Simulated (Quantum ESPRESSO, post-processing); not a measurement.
# Bi2Te3 quintuple layer, 1 layer, stepped through biaxial strain, part 2 of 2

What law, if any, do the results for Bi2Te3 quintuple layer, 1 layer follow against biaxial strain?

Quantum ESPRESSO 7.5; plane-wave DFT, PBE, GBRV ultrasoft pseudopotentials.

So far. Step 6 (Band structure, -4 %): Along this path the valence top lies between K and Γ and the conduction bottom at Γ. Step 7 (Relaxing the ions, -3 %): The relaxation lowers the energy by 8 meV an atom.

### 9. Relaxation with pw.x, 3 % (continued)

Relaxation path:

```tsv
step	energy less that of the first step (eV)	largest force (eV/Å)
1	0.0000	0.3411
2	-0.0051	0.2954
3	-0.0096	0.2483
4	-0.0146	0.1824
5	-0.0191	0.1155
6	-0.0216	0.1803
7	-0.0235	0.1959
8	-0.0262	0.1883
9	-0.0303	0.1420
10	-0.0332	0.0408
11	-0.0335	0.0176
12	-0.0335	0.0006
```

The atoms that moved most (Å):

```tsv
atom	dx	dy	dz	length
Te1	0.000	0.000	0.119	0.119
Te5	0.000	0.000	-0.119	0.119
Bi4	0.000	0.000	-0.055	0.055
Bi2	0.000	0.000	0.055	0.055
```

Final coordinates:

```xyz
5
Lattice="4.5610 0.0000 0.0000 -2.2805 3.9500 0.0000 0.0000 0.0000 22.2000" Properties=species:S:1:pos:R:3
Te    0.0000    2.6333    7.4383
Bi    2.2805    1.3167    9.0930
Te    0.0000    0.0000   11.1000
Bi    0.0000    2.6333   13.1070
Te    2.2805    1.3167   14.7617
```

The relaxation lowers the energy by 7 meV an atom.

This step gave:

```
free energy  : -6124.2866 eV
Fermi energy : 0.1062 eV
```

### 10. Ground state, 3 %

File m7.scf.in:

```
&control
  prefix = 'm7.scf'
  outdir = './out'
  pseudo_dir = './pseudo'
  calculation = 'scf'
  tprnfor = .true.
/
&system
  ibrav = 0
  nat = 5
  ntyp = 2
  ecutwfc = 40
  ecutrho = 200
  occupations = 'smearing'
  smearing = 'fd'
  degauss = 0.002
  nbnd = 28
/
&electrons
  conv_thr = 1e-09
  mixing_beta = 0.4
  electron_maxstep = 120
  mixing_mode = 'plain'
/
ATOMIC_SPECIES
  Te  127.6000  te_pbe_v1.uspp.F.UPF
  Bi  208.9804  bi_pbe_v1.uspp.F.UPF
CELL_PARAMETERS angstrom
  4.56102580273000 0.00000000000000 0.00000000000000
  -2.28051290085000 3.94996421233000 0.00000000000000
  0.00000000000000 0.00000000000000 22.20000000000000
ATOMIC_POSITIONS crystal
  Te  0.333333333300 0.666666666700 0.335057495800
  Bi  0.666666666700 0.333333333300 0.409595244000
  Te  0.000000000000 0.000000000000 0.500000000000
  Bi  0.333333333300 0.666666666700 0.590404756000
  Te  0.666666666700 0.333333333300 0.664942504200
K_POINTS automatic
  12 12 1 0 0 0
```

The run is started by

```bash
OMP_NUM_THREADS=1 mpirun -n 4 pw.x -nk 4 -in m7.scf.in > m7.scf.out
```

Elapsed: 47 s, on 4 MPI ranks of Arm Neoverse V2, shared host; peak memory 0.8 GiB.

Numbers from this step:

* free energy: -6124.2494 eV
* Fermi energy: 0.1064 eV
* valence top, on the run's zero: -0.2742 eV
* conduction bottom, on the run's zero: 0.4115 eV
* gap by band count: 0.6857 eV

### 11. Relaxation with pw.x, 4 %

File m8.relax.in:

```
&control
  prefix = 'm8.relax'
  outdir = './out'
  pseudo_dir = './pseudo'
  nstep = 40
  forc_conv_thr = 0.0003
  calculation = 'relax'
  tstress = .true.
/
&system
  ibrav = 0
  nat = 5
  ntyp = 2
  ecutwfc = 50
  ecutrho = 250
  occupations = 'smearing'
  smearing = 'fd'
  degauss = 0.002
/
&electrons
  conv_thr = 1e-09
  mixing_beta = 0.4
  electron_maxstep = 120
  mixing_mode = 'plain'
/
&ions
/
ATOMIC_SPECIES
  Te  127.6000  te_pbe_v1.uspp.F.UPF
  Bi  208.9804  bi_pbe_v1.uspp.F.UPF
CELL_PARAMETERS angstrom
  4.60530760664000 0.00000000000000 0.00000000000000
  -2.30265380280000 3.98831337944000 0.00000000000000
  0.00000000000000 0.00000000000000 22.20000000000000
ATOMIC_POSITIONS crystal
  Te  0.333333333300 0.666666666700 0.329688817300
  Bi  0.666666666700 0.333333333300 0.407119823400
  Te  0.000000000000 0.000000000000 0.500000000000
  Bi  0.333333333300 0.666666666700 0.592880176600
  Te  0.666666666700 0.333333333300 0.670311182700
K_POINTS automatic
  12 12 1 0 0 0
```

The run is started by

```bash
OMP_NUM_THREADS=1 mpirun -n 4 pw.x -nk 4 -in m8.relax.in > m8.relax.out
```

It took 12 min on 4 MPI ranks; peak memory 1.3 GiB.

The steps of the relaxation:

```tsv
step	energy less that of the first step (eV)	largest force (eV/Å)
1	0.0000	0.4365
2	-0.0084	0.3814
3	-0.0158	0.3238
4	-0.0243	0.2429
5	-0.0323	0.1348
6	-0.0368	0.2281
7	-0.0396	0.2469
8	-0.0437	0.2411
9	-0.0502	0.1980
10	-0.0564	0.0902
11	-0.0574	0.0278
12	-0.0576	0.0077
13	-0.0576	0.0003
```

The atoms that moved most (Å):

```tsv
atom	dx	dy	dz	length
Te5	0.000	0.000	-0.159	0.159
Te1	0.000	0.000	0.159	0.159
Bi4	0.000	0.000	-0.073	0.073
Bi2	0.000	0.000	0.073	0.073
```

Final coordinates:

```xyz
5
Lattice="4.6053 0.0000 0.0000 -2.3027 3.9883 0.0000 0.0000 0.0000 22.2000" Properties=species:S:1:pos:R:3
Te    0.0000    2.6589    7.4780
Bi    2.3027    1.3294    9.1110
Te    0.0000    0.0000   11.1000
Bi    0.0000    2.6589   13.0890
Te    2.3027    1.3294   14.7220
```

The relaxation lowers the energy by 12 meV an atom.

Numbers from this step:

* free energy: -6124.2415 eV
* Fermi energy: -0.0655 eV

### 12. Self-consistent run, 4 %

File m8.scf.in:

```
&control
  prefix = 'm8.scf'
  outdir = './out'
  pseudo_dir = './pseudo'
  calculation = 'scf'
  tprnfor = .true.
/
&system
  ibrav = 0
  nat = 5
  ntyp = 2
  ecutwfc = 40
  ecutrho = 200
  occupations = 'smearing'
  smearing = 'fd'
  degauss = 0.002
  nbnd = 28
/
&electrons
  conv_thr = 1e-09
  mixing_beta = 0.4
  electron_maxstep = 120
  mixing_mode = 'plain'
/
ATOMIC_SPECIES
  Te  127.6000  te_pbe_v1.uspp.F.UPF
  Bi  208.9804  bi_pbe_v1.uspp.F.UPF
CELL_PARAMETERS angstrom
  4.60530760664000 0.00000000000000 0.00000000000000
  -2.30265380280000 3.98831337944000 0.00000000000000
  0.00000000000000 0.00000000000000 22.20000000000000
ATOMIC_POSITIONS crystal
  Te  0.333333333300 0.666666666700 0.336845426600
  Bi  0.666666666700 0.333333333300 0.410405095300
  Te  0.000000000000 0.000000000000 0.500000000000
  Bi  0.333333333300 0.666666666700 0.589594904700
  Te  0.666666666700 0.333333333300 0.663154573400
K_POINTS automatic
  12 12 1 0 0 0
```

The run is started by

```bash
OMP_NUM_THREADS=1 mpirun -n 4 pw.x -nk 4 -in m8.scf.in > m8.scf.out
```

Elapsed: 50 s, on 4 MPI ranks; peak memory 0.7 GiB.

Read from the output:

- free energy: -6124.2044 eV
- Fermi energy: -0.0654 eV
- valence top, on the run's zero: -0.4047 eV
- conduction bottom, on the run's zero: 0.1979 eV
- gap by band count: 0.6026 eV

### 13. The series side by side

The series in one table, energies over the lowest:

```tsv
biaxial strain	energy (eV)	gap along the path (eV)	upper vacuum level over the valence top of the mesh (eV)	lower vacuum level over that top (eV)
-4 %	0.1223	1.227	5.119	5.119
-3 %	0.0675	1.167	5.225	5.225
-2 %	0.0294	1.11	5.328	5.328
-1 %	0.0072	1.042	5.414	5.414
0 %	0.0000	0.9409	5.465	5.465
1 %	0.0069	0.8456	5.513	5.513
2 %	0.0273	0.7568	5.559	5.559
3 %	0.0603	0.6728	5.601	5.601
4 %	0.1054	0.5937	5.641	5.641
```

### 14. Worked from the printed numbers

A parabola through the energies within ±2 % has E = 70.94 eV × ε² -0.047 eV × ε; for the curvature, over A = 16.982 Å² this is 70.94 × 1/16.982 × 16.02 = 67 N/m.

### 15. Outcome

* C11 + C12: 67 N/m
* gap along the path, at -4 % and at 4 %: 1.23, 0.59 eV
* upper vacuum level over the valence top of the mesh, at -4 % and at 4 %: 5.12, 5.64 eV
* lower vacuum level over that top, at -4 % and at 4 %: 5.12, 5.64 eV

What this shows: The series holds 9 members; C11 + C12: 67 N/m (PBE, GBRV ultrasoft). The energy is lowest near zero strain. From -4 % to 4 % the gap along the path falls from 1.23 to 0.59 eV. From -4 % to 4 % the upper vacuum level over the valence top of the mesh rises from 5.12 to 5.64 eV. From -4 % to 4 % the lower vacuum level over that top rises from 5.12 to 5.64 eV. Semilocal gaps are too small; the 1×1 cell can't ripple over many cells under compression as a free sheet would. No spin-orbit coupling.

[Logs are printed without paths, hosts, clocks, repeated set-up lines and the standing remarks that a program may print on its own settings, such as how far it seeks lower states.]

[Hosts, paths, dates, database ids (printed as entryN), source tags and the programs' standing remarks are cut or masked in the printed files.]

[Maps of the electrostatic potential energy from the unnamed code leave out the sawtooth potential of an applied field or a dipole correction, so their vacuum need not be flat; planar profiles and work functions include it.]
